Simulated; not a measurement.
**Se on Mo(110): change of the work function**

How does Se on the longbridge site change the work function of Mo(110) as the layer fills?

Calculated with an electronic-structure code; plane-wave DFT, PBE, built-in PAW, in the first sound run; inputs show where later runs differ.

## (1) Set-up

The cell holds 4 atoms: 4 Mo. Its edges and angles: a = 2.728 Å, b = 2.728 Å, c = 24.682 Å, α = 90.0°, β = 90.0°, γ = 70.5°. Vacuum lies along c.

## (2) The clean slab

The bare slab comes first, as the zero from which every change is counted. The two lowest layers are held at bulk places and the upper ones relax. The dipole correction removes the false field that a one-sided slab makes across the periodic vacuum, so each face gets a flat vacuum level of its own.

File input.yaml:

```yaml
crystal:
  lattice:
    - [2.2273863607, -1.575, 0.0]
    - [2.2273863607, 1.575, 0.0]
    - [0.0, 0.0, 24.6821590822]
  atoms:
    - { symbol: Mo, position: [0.0, 0.0, 0.3646358477] }
    - { symbol: Mo, position: [0.5, 0.5, 0.4548786159] }
    - { symbol: Mo, position: [0.0, 0.0, 0.5451213841] }
    - { symbol: Mo, position: [0.5, 0.5, 0.6353641523] }
kpoints:
  mp_grid: { grid: [12, 12, 1] }
hamiltonian:
  xc: pbe
scf:
  occupations: { method: fermi_dirac, width: 0.1 }
  convergence: { dr2_threshold: 1.0e-08 }
efield:
  axis: 3
  dipole_correction: true
  ramp_position: 0.97
  ramp_width: 0.06
relax:
  f_tol: 0.02
  max_steps: 60
  constraints: [{ sites: [0, 1] }]
output:
  write_potential: true
  write_density: true
  volumetric_format: npy
```

Command:

```
$ dft run input.yaml --threads 4 --pin off --max-ram 12288MiB --backend cpu --events-out ev --progress --plain --runs-dir out
```

Numbers of over 12 decimals in the logs are rounded to 6 here.

Output:

```text
Engine: dft, aarch64-unknown-linux-gnu
Pseudopotentials: kind: paw
Pseudopotential: Mo, paw, valence charge 14, recommended cutoff 420 eV (normal), Mo.paw
Functional definition: PBE
  parameter kappa = 0.804
  parameter beta = 0.066725
  exchange = pbe_x(kappa = kappa, mu = beta*pi^2/3)
  correlation = pbe_c(beta = beta)
Crystal: 4 atoms, lattice volume = 173.177 Å³
Basis set: ecut = 420 eV, 3445 PW (Γ), exchange–correlation on 40×40×360 points (8 copies of the dense FFT grid, shifted against one another)
Bands: 34, of which v1, the nominal top of the filled ones, is band 28 counted from 1 (27 counted from 0)
Symmetry: 4 space group operations
k-points: 43 of 144
Non-local potential: Mo, projectors of the file, l = 0: 3, l = 1: 2, l = 2: 2, l = 3: 1
PAW form: soft (Blöchl's): semilocal exchange-correlation on the pseudo side does not see the compensation charge
PAW one-centre angular grid: Mo, 590 points (default); XC on 64 Gauss nodes
Initial density: superposition of atomic densities (neutral atoms: chi_scale 0, normalization atom), corrected by the library's trained network
Initial wavefunctions: pseudopotential atomic-orbital guess
Functional: x = pbe(κ = 0.804, μ = 0.219515), c = pbe(β = 0.066725)
SCF iter   1: F=—  HF=-19821.647128 eV  |F-HF|=—  |Δ(HF+E_count)|=         —  Δρ=3.78e-3  dr2=1.40e-1  ethr=1.77e-3  p=-0.000 e·Å  D=-4.77e-14 V/Å  ΔV_dip=0.00 eV  dr2_dipole=1.17e-6  V_vac-E_F(+/−)=4.86/4.86 eV  ⟨swp⟩=8.9  Hψ=15645  notcnv=0  defer=5
efield: sawtooth ramp at fractional position 0.9700 (set: `efield.ramp_position`, or a place that a band, a saddle search or an elastic batch's reference lends), width 0.0600; the density the first Hamiltonian is built on has a dipole p = -0.000 e·Å; the dipole correction subtracts the counter field D = -4.77e-14 V/Å, which shifts the + side's vacuum level by +0.00 eV against the − side's; the planar-averaged density in the ramp window peaks in size at 1.4e-5 e/Å³
automatic band count: the SCF goes on with 40 bands, as 34 were too few: the levels above may hold too much charge
preconditioner: auto → LDOS  [metal: Δε(μ)=0.026 eV  Ē_g=5.170 eV  σ=0.100 eV  W_gap=0.07  n_scr=16 (ndim 8)  ℏωp=13.8 eV  f_vac=0.563  D(μ)=3.57/eV (n_scr^D=14)  β→1.0]
SCF iter   2: F=—  HF=-19821.643445 eV  |F-HF|=—  |Δ(HF+E_count)|=   3.68e-3  Δρ=1.93e-3  dr2=1.96e-2  ethr=2.50e-4  p=0.000 e·Å  D=4.94e-6 V/Å  ΔV_dip=-0.00 eV  dr2_dipole=1.04e-6  V_vac-E_F(+/−)=4.70/4.70 eV  ⟨swp⟩=2.1  Hψ=2763  notcnv=0  defer=21
SCF iter   3: F=—  HF=-19821.641435 eV  |F-HF|=—  |Δ(HF+E_count)|=   2.01e-3  Δρ=5.02e-4  dr2=1.45e-3  ethr=3.50e-5  p=0.000 e·Å  D=3.71e-6 V/Å  ΔV_dip=-0.00 eV  dr2_dipole=1.26e-7  V_vac-E_F(+/−)=4.72/4.72 eV  ⟨swp⟩=2.2  Hψ=2388  notcnv=0  defer=21
SCF iter   4: F=—  HF=-19821.641192 eV  |F-HF|=—  |Δ(HF+E_count)|=   2.43e-4  Δρ=1.36e-4  dr2=7.48e-5  ethr=2.60e-6  p=0.000 e·Å  D=1.73e-6 V/Å  ΔV_dip=-0.00 eV  dr2_dipole=3.25e-8  V_vac-E_F(+/−)=4.71/4.71 eV  ⟨swp⟩=3.0  Hψ=2598  notcnv=0  defer=21
SCF iter   5: F=—  HF=-19821.641218 eV  |F-HF|=—  |Δ(HF+E_count)|=   2.63e-5  Δρ=3.96e-5  dr2=6.14e-6  ethr=1.34e-7  p=0.000 e·Å  D=1.87e-7 V/Å  ΔV_dip=-0.00 eV  dr2_dipole=7.65e-10  V_vac-E_F(+/−)=4.70/4.70 eV  ⟨swp⟩=2.6  Hψ=2473  notcnv=0  defer=21
SCF iter   6: F=—  HF=-19821.641292 eV  |F-HF|=—  |Δ(HF+E_count)|=   7.41e-5  Δρ=1.55e-5  dr2=8.69e-7  ethr=1.10e-8  p=-0.000 e·Å  D=-9.80e-8 V/Å  ΔV_dip=0.00 eV  dr2_dipole=2.52e-12  V_vac-E_F(+/−)=4.70/4.70 eV  ⟨swp⟩=2.1  Hψ=2413  notcnv=0  defer=21
SCF iter   7: F=—  HF=-19821.641293 eV  |F-HF|=—  |Δ(HF+E_count)|=   4.78e-7  Δρ=4.02e-6  dr2=7.37e-8  ethr=1.55e-9  p=-0.000 e·Å  D=-1.26e-7 V/Å  ΔV_dip=0.00 eV  dr2_dipole=3.54e-11  V_vac-E_F(+/−)=4.69/4.69 eV  ⟨swp⟩=2.1  Hψ=2303  notcnv=0  defer=21
SCF iter   8: F=-19821.641293 eV  HF=-19821.641293 eV  |F-HF|=4.35e-9  |Δ(HF+E_count)|=   8.38e-8  Δρ=1.47e-6  dr2=6.61e-9  ethr=1.79e-11  p=-0.000 e·Å  D=-2.54e-8 V/Å  ΔV_dip=0.00 eV  dr2_dipole=1.82e-12  V_vac-E_F(+/−)=4.69/4.69 eV  ⟨swp⟩=10.7  Hψ=11443  notcnv=0
SCF 1 converged in 8 iterations: F = -19821.641293 eV  dr2 = 6.61e-9
  greatest PAW one-centre occupation: 0.998 electrons in one spin orbital (limit 2), on the Mo atom at site 0 (counted from 0), in its partial waves of l = 0
relax step   1: F+E_penalty+E_count = -19821.64129266 eV  Δ(F+E_penalty+E_count) = +0.000e0 eV  max|allowed force component| = 6.071e-1 eV/Å  Δτ_max = 0.0000 Å  (8 SCF iters, accepted)
Bands: 40, of which v1, the nominal top of the filled ones, is band 28 counted from 1 (27 counted from 0)
Initial density: handed on by an earlier stage of this run
Initial wavefunctions: those handed on with the density
iter 1 solved again at ethr=6.81e-4 eV; its pass at ethr=3.10e-3 eV (dr2=3.81e-1 eV) is discarded
SCF iter   1: F=—  HF=-19821.655298 eV  |F-HF|=—  |Δ(HF+E_count)|=         —  Δρ=9.01e-3  dr2=3.79e-1  ethr=6.81e-4  p=0.000 e·Å  D=7.10e-7 V/Å  ΔV_dip=-0.00 eV  dr2_dipole=2.16e-3  V_vac-E_F(+/−)=4.71/4.71 eV  ⟨swp⟩=1.6  Hψ=6582  notcnv=0  defer=26
efield: sawtooth ramp at fractional position 0.9700 (set: `efield.ramp_position`, or a place that a band, a saddle search or an elastic batch's reference lends), width 0.0600; the density the first Hamiltonian is built on has a dipole p = 0.000 e·Å; the dipole correction subtracts the counter field D = 7.10e-7 V/Å, which shifts the + side's vacuum level by -0.00 eV against the − side's; the planar-averaged density in the ramp window peaks in size at 3.6e-6 e/Å³
preconditioner: auto → LDOS  [metal: Δε(μ)=0.032 eV  Ē_g=5.280 eV  σ=0.100 eV  W_gap=0.08  n_scr=16 (ndim 8)  ℏωp=13.8 eV  f_vac=0.569  D(μ)=3.64/eV (n_scr^D=14)  β→1.0]
SCF iter   2: F=—  HF=-19821.637649 eV  |F-HF|=—  |Δ(HF+E_count)|=   1.76e-2  Δρ=4.01e-3  dr2=1.08e-1  ethr=6.78e-4  p=0.007 e·Å  D=7.44e-3 V/Å  ΔV_dip=-0.18 eV  dr2_dipole=1.22e-3  V_vac-E_F(+/−)=4.51/4.69 eV  ⟨swp⟩=2.3  Hψ=2710  notcnv=0  defer=26
SCF iter   3: F=—  HF=-19821.629265 eV  |F-HF|=—  |Δ(HF+E_count)|=   8.38e-3  Δρ=1.79e-3  dr2=1.82e-2  ethr=1.92e-4  p=0.006 e·Å  D=6.37e-3 V/Å  ΔV_dip=-0.16 eV  dr2_dipole=2.87e-4  V_vac-E_F(+/−)=4.55/4.71 eV  ⟨swp⟩=2.4  Hψ=3010  notcnv=0  defer=26
SCF iter   4: F=—  HF=-19821.625513 eV  |F-HF|=—  |Δ(HF+E_count)|=   3.75e-3  Δρ=4.20e-4  dr2=7.00e-4  ethr=3.26e-5  p=0.007 e·Å  D=7.29e-3 V/Å  ΔV_dip=-0.18 eV  dr2_dipole=1.75e-5  V_vac-E_F(+/−)=4.52/4.70 eV  ⟨swp⟩=3.0  Hψ=2790  notcnv=0  defer=26
[...]
SCF iter   2: F=—  HF=-19821.665867 eV  |F-HF|=—  |Δ(HF+E_count)|=   3.93e-3  Δρ=2.32e-3  dr2=4.41e-2  ethr=1.98e-4  p=0.006 e·Å  D=6.20e-3 V/Å  ΔV_dip=-0.15 eV  dr2_dipole=3.08e-3  V_vac-E_F(+/−)=4.55/4.71 eV  ⟨swp⟩=2.0  Hψ=2819  notcnv=0  defer=26
SCF iter   3: F=—  HF=-19821.662932 eV  |F-HF|=—  |Δ(HF+E_count)|=   2.93e-3  Δρ=8.29e-4  dr2=4.40e-3  ethr=7.87e-5  p=0.006 e·Å  D=6.03e-3 V/Å  ΔV_dip=-0.15 eV  dr2_dipole=6.38e-4  V_vac-E_F(+/−)=4.55/4.70 eV  ⟨swp⟩=2.0  Hψ=2289  notcnv=0  defer=26
SCF iter   4: F=—  HF=-19821.662281 eV  |F-HF|=—  |Δ(HF+E_count)|=   6.51e-4  Δρ=2.74e-4  dr2=4.17e-4  ethr=7.86e-6  p=0.005 e·Å  D=5.32e-3 V/Å  ΔV_dip=-0.13 eV  dr2_dipole=6.02e-5  V_vac-E_F(+/−)=4.57/4.70 eV  ⟨swp⟩=3.5  Hψ=3103  notcnv=0  defer=26
SCF iter   5: F=—  HF=-19821.662247 eV  |F-HF|=—  |Δ(HF+E_count)|=   3.44e-5  Δρ=7.82e-5  dr2=1.95e-5  ethr=7.44e-7  p=0.005 e·Å  D=5.03e-3 V/Å  ΔV_dip=-0.12 eV  dr2_dipole=1.52e-6  V_vac-E_F(+/−)=4.57/4.70 eV  ⟨swp⟩=2.5  Hψ=2528  notcnv=0  defer=26
SCF iter   6: F=—  HF=-19821.662255 eV  |F-HF|=—  |Δ(HF+E_count)|=   8.41e-6  Δρ=2.97e-5  dr2=1.83e-6  ethr=3.48e-8  p=0.005 e·Å  D=4.92e-3 V/Å  ΔV_dip=-0.12 eV  dr2_dipole=6.07e-9  V_vac-E_F(+/−)=4.57/4.70 eV  ⟨swp⟩=2.1  Hψ=2353  notcnv=0  defer=26
SCF iter   7: F=—  HF=-19821.662328 eV  |F-HF|=—  |Δ(HF+E_count)|=   7.26e-5  Δρ=1.27e-5  dr2=5.23e-7  ethr=3.28e-9  p=0.005 e·Å  D=4.84e-3 V/Å  ΔV_dip=-0.12 eV  dr2_dipole=2.79e-8  V_vac-E_F(+/−)=4.58/4.70 eV  ⟨swp⟩=2.2  Hψ=2457  notcnv=0  defer=26
SCF iter   8: F=—  HF=-19821.662328 eV  |F-HF|=—  |Δ(HF+E_count)|=   8.18e-8  Δρ=2.77e-6  dr2=3.21e-8  ethr=9.33e-10  p=0.005 e·Å  D=4.83e-3 V/Å  ΔV_dip=-0.12 eV  dr2_dipole=1.62e-9  V_vac-E_F(+/−)=4.58/4.70 eV  ⟨swp⟩=2.8  Hψ=3060  notcnv=0  defer=26
SCF iter   9: F=-19821.662328 eV  HF=-19821.662328 eV  |F-HF|=6.61e-9  |Δ(HF+E_count)|=   1.92e-8  Δρ=8.01e-7  dr2=1.26e-9  ethr=1.79e-11  p=0.005 e·Å  D=4.82e-3 V/Å  ΔV_dip=-0.12 eV  dr2_dipole=8.80e-14  V_vac-E_F(+/−)=4.58/4.70 eV  ⟨swp⟩=10.0  Hψ=11105  notcnv=0
SCF 3 converged in 9 iterations: F = -19821.662328 eV  dr2 = 1.26e-9
relax step   3: F+E_penalty+E_count = -19821.66232783 eV  Δ(F+E_penalty+E_count) = -2.104e-2 eV  max|allowed force component| = 1.718e-1 eV/Å  Δτ_max = 0.0695 Å  (9 SCF iters, accepted)
SCF iter   1: F=—  HF=-19821.663910 eV  |F-HF|=—  |Δ(HF+E_count)|=         —  Δρ=8.39e-4  dr2=3.50e-3  ethr=6.23e-5  p=0.005 e·Å  D=4.82e-3 V/Å  ΔV_dip=-0.12 eV  dr2_dipole=1.17e-4  V_vac-E_F(+/−)=4.57/4.69 eV  ⟨swp⟩=2.4  Hψ=3395  notcnv=0  defer=26
efield: sawtooth ramp at fractional position 0.9700 (set: `efield.ramp_position`, or a place that a band, a saddle search or an elastic batch's reference lends), width 0.0600; the density the first Hamiltonian is built on has a dipole p = 0.005 e·Å; the dipole correction subtracts the counter field D = 4.82e-3 V/Å, which shifts the + side's vacuum level by -0.12 eV against the − side's; the planar-averaged density in the ramp window peaks in size at 4.2e-6 e/Å³
preconditioner: auto → LDOS  [metal: Δε(μ)=0.010 eV  Ē_g=5.198 eV  σ=0.100 eV  W_gap=0.02  n_scr=16 (ndim 8)  ℏωp=13.8 eV  f_vac=0.567  D(μ)=3.47/eV (n_scr^D=14)  β→1.0]
SCF iter   2: F=—  HF=-19821.663782 eV  |F-HF|=—  |Δ(HF+E_count)|=   1.29e-4  Δρ=4.26e-4  dr2=1.37e-3  ethr=6.24e-6  p=0.004 e·Å  D=4.06e-3 V/Å  ΔV_dip=-0.10 eV  dr2_dipole=2.10e-5  V_vac-E_F(+/−)=4.60/4.70 eV  ⟨swp⟩=2.0  Hψ=2569  notcnv=0  defer=26
SCF iter   3: F=—  HF=-19821.663686 eV  |F-HF|=—  |Δ(HF+E_count)|=   9.57e-5  Δρ=1.70e-4  dr2=1.67e-4  ethr=2.44e-6  p=0.004 e·Å  D=4.18e-3 V/Å  ΔV_dip=-0.10 eV  dr2_dipole=3.14e-6  V_vac-E_F(+/−)=4.59/4.69 eV  ⟨swp⟩=2.0  Hψ=2242  notcnv=0  defer=26
SCF iter   4: F=—  HF=-19821.663652 eV  |F-HF|=—  |Δ(HF+E_count)|=   3.40e-5  Δρ=4.02e-5  dr2=5.53e-6  ethr=2.98e-7  p=0.004 e·Å  D=4.07e-3 V/Å  ΔV_dip=-0.10 eV  dr2_dipole=5.64e-7  V_vac-E_F(+/−)=4.60/4.70 eV  ⟨swp⟩=3.4  Hψ=3040  notcnv=0  defer=26
SCF iter   5: F=—  HF=-19821.663725 eV  |F-HF|=—  |Δ(HF+E_count)|=   7.28e-5  Δρ=1.23e-5  dr2=5.70e-7  ethr=9.88e-9  p=0.004 e·Å  D=3.99e-3 V/Å  ΔV_dip=-0.10 eV  dr2_dipole=4.14e-8  V_vac-E_F(+/−)=4.60/4.70 eV  ⟨swp⟩=2.7  Hψ=2634  notcnv=0  defer=26
SCF iter   6: F=—  HF=-19821.663725 eV  |F-HF|=—  |Δ(HF+E_count)|=   2.09e-7  Δρ=3.79e-6  dr2=5.80e-8  ethr=1.02e-9  p=0.004 e·Å  D=3.95e-3 V/Å  ΔV_dip=-0.10 eV  dr2_dipole=2.21e-9  V_vac-E_F(+/−)=4.60/4.70 eV  ⟨swp⟩=2.3  Hψ=2338  notcnv=0  defer=26
SCF iter   7: F=-19821.663725 eV  HF=-19821.663725 eV  |F-HF|=3.94e-9  |Δ(HF+E_count)|=   3.95e-8  Δρ=1.56e-6  dr2=8.46e-9  ethr=1.79e-11  p=0.004 e·Å  D=3.94e-3 V/Å  ΔV_dip=-0.10 eV  dr2_dipole=2.54e-10  V_vac-E_F(+/−)=4.60/4.70 eV  ⟨swp⟩=10.8  Hψ=11522  notcnv=0
SCF 4 converged in 7 iterations: F = -19821.663725 eV  dr2 = 8.46e-9
relax step   4: F+E_penalty+E_count = -19821.66372504 eV  Δ(F+E_penalty+E_count) = -1.397e-3 eV  max|allowed force component| = 6.160e-3 eV/Å  Δτ_max = 0.0105 Å  (7 SCF iters, accepted)
NSCF: frozen V_eff on 43 k-points
the band table was solved once a step of the walk had ended and its energy, with any forces and stress, was formed, with the checks that follow a solve (8311 applications of the Hamiltonian). They found nothing against the state; the energy, forces and stress were not computed again (output.eigenvalues in the input reference)
SCF converged after 7 iterations
Free energy (F): -19821.663725 eV
Harris-Foulkes:  -19821.663725 eV  (|F-HF|=3.94e-9)
Internal energy: -19821.546906 eV  (E = F + TS)
E sigma→0 (E₀):  -19821.605316 eV
Entropy (-TS):   -0.116819 eV (-29.205 meV/atom)
Fermi energy:    4.749028 eV
Dipole field:    D = 0.003959 V/Å  (p = 0.003789 e·Å, saw-weighted, corrected)
Work function:   Φ+ = 4.5981 eV   Φ− = 4.6959 eV
Levels:          The Fermi level and band energies are counted from a zero that moves with the ramp; work functions are not
--- Per-component energies (eV) ---
  E_band       = -1128.803111
  E_kinetic    = 1758.636080
  E_local      = -73076.345041  (includes V_loc(G=0)·N_el)
  E_nonlocal   = 573.008628
  E_hartree    = 35551.715061
  E_xc         = -730.509319
  E_vxc        = -911.323819  (∫ρ·V_xc dr)
  E_paw        = -12805.328644  (= ΣΔE_a)
  E_vpaw       = -576.218630  (= ΣTr[D̂ρ^β])
  E_aug_tail   = 0.000170  (compensation charges beyond the density's cutoff)
  E_efield     = 0.000007  (sawtooth field / dipole correction)
  E_vefield    = 0.002053  (∫n·V_field dr)
  E_ewald      = 28907.276150
  E_smearing   = -0.116819  (= −TS)
  E_closure    = -0.000000  (closes the sum)
  Σ components = -19821.663725   (vs F -19821.663725, Δ=0.00e0)
--- Forces (eV/Å), atoms counted from 1 ---
  atom   1  Mo     0.00000000     0.00000000     0.48968418
  atom   2  Mo     0.00000000    -0.00000000    -0.48732710
  atom   3  Mo     0.00000000    -0.00000000    -0.00615965
  atom   4  Mo     0.00000000     0.00000000     0.00374722
  max |Σ_I F_I| component: 5.54e-5 eV/Å
--- Band table (eV; the first three rows and the last of 43) ---
  k-point 0: bands = [... 24 lower, 3.2679, 3.3587, 3.5222, 3.7666, 4.8655, 5.1015, 5.8499, 5.9160, ... 8 higher]
  k-point 1: bands = [... 24 lower, 3.1262, 3.2374, 3.5562, 3.9741, 4.5550, 5.1890, 5.4643, 5.7715, ... 8 higher]
  k-point 2: bands = [... 24 lower, 2.9540, 3.0742, 3.7021, 3.9784, 4.4501, 4.6794, 5.6510, 5.7078, ... 8 higher]
  k-point 42: bands = [... 24 lower, 3.2412, 5.2680, 5.2859, 5.5507, 5.7353, 6.1980, 7.4154, 7.7054, ... 8 higher]
--- Relaxed structure (4 steps of the walk, 3 accepted, 0 SCFs on fresh bases) ---
  F+E_penalty+E_count = -19821.66372504 eV   max|allowed force component| = 6.160e-3 eV/Å
  atoms:
    - { symbol: Mo, position: [0.0, 0.0, 0.364636] }
    - { symbol: Mo, position: [0.500000, 0.500000, 0.454879] }
    - { symbol: Mo, position: [-3.918100186470955e-19, 3.918100186470955e-19, 0.546022] }
    - { symbol: Mo, position: [0.500000, 0.500000, 0.632974] }
```

It took 24 s on 4 threads of Arm Neoverse V2, shared host; peak memory 0.58 GiB; 95 s of CPU time.

The steps of the relaxation:

```tsv
step	energy less that of the first step (eV)	largest force component (eV/Å)
1	0.0000	0.6071
2	0.0156	0.8030
3	-0.0210	0.1718
4	-0.0224	0.0062
```

Relaxation step 2 was tried and not accepted.

The run keeps the 4 symmetry operations that it works with, so distortions that break them were not tested.

The atoms that moved most (Å):

```tsv
atom	dx	dy	dz	length
Mo4	0.000	0.000	-0.059	0.059
Mo3	0.000	0.000	0.022	0.022
```

Final coordinates:

```xyz
4
Lattice="2.2274 -1.5750 0.0000 2.2274 1.5750 0.0000 0.0000 0.0000 24.6822" Properties=species:S:1:pos:R:3
Mo    0.0000    0.0000    9.0000
Mo    2.2274    0.0000   11.2274
Mo    0.0000    0.0000   13.4770
Mo    2.2274    0.0000   15.6232
```

Numbers from this step:

| Item | Value |
| --- | --- |
| energy at zero smearing | -19821.6053 eV |
| work function, upper face | 4.598 eV |
| work function, lower face | 4.696 eV |
| dipole along the normal | 0.003789 e·Å |
| step between the vacuum levels | -0.09771 eV |

Running mean over 2.227 Å of the planar mean; the ramp of the sawtooth is left out. The electron's electrostatic potential energy less the Fermi level by z:

```tsv
z (Å)	electron's electrostatic potential energy less the Fermi level (eV)
3.5	4.70
4.0	4.69
4.5	4.69
5.0	4.68
5.5	4.65
6.0	4.55
6.5	4.23
7.0	3.21
7.5	-0.134
8.0	-5.98
8.5	-10.8
9.0	-12.4
9.5	-12.6
10.0	-12.7
10.5	-12.8
11.0	-12.9
11.5	-12.9
12.0	-12.7
12.5	-12.7
13.0	-12.8
13.5	-13.0
14.0	-13.4
14.5	-13.7
15.0	-13.3
15.5	-12.7
16.0	-11.5
16.5	-7.48
17.0	-1.49
17.5	2.59
18.0	3.99
18.5	4.41
19.0	4.54
19.5	4.58
20.0	4.59
20.5	4.60
21.0	4.60
21.5	4.60
```

The relaxation took 4 steps and lowered the energy by 0.022 eV; the largest force on the free atoms ends at 0.0062 eV/Å.

The work function of the upper face is 4.60 eV.

[end of part 1 of 5]

[Logs are printed without paths, hosts, clocks, repeated set-up lines and the standing remarks that a program may print on its own settings, such as how far it seeks lower states.]

[Hosts, paths, dates, database ids (printed as entryN), source tags and the programs' standing remarks are cut or masked in the printed files.]

[Maps of the electrostatic potential energy from the program leave out the sawtooth potential of an applied field or a dipole correction, so their vacuum need not be flat; planar profiles and work functions include it.]
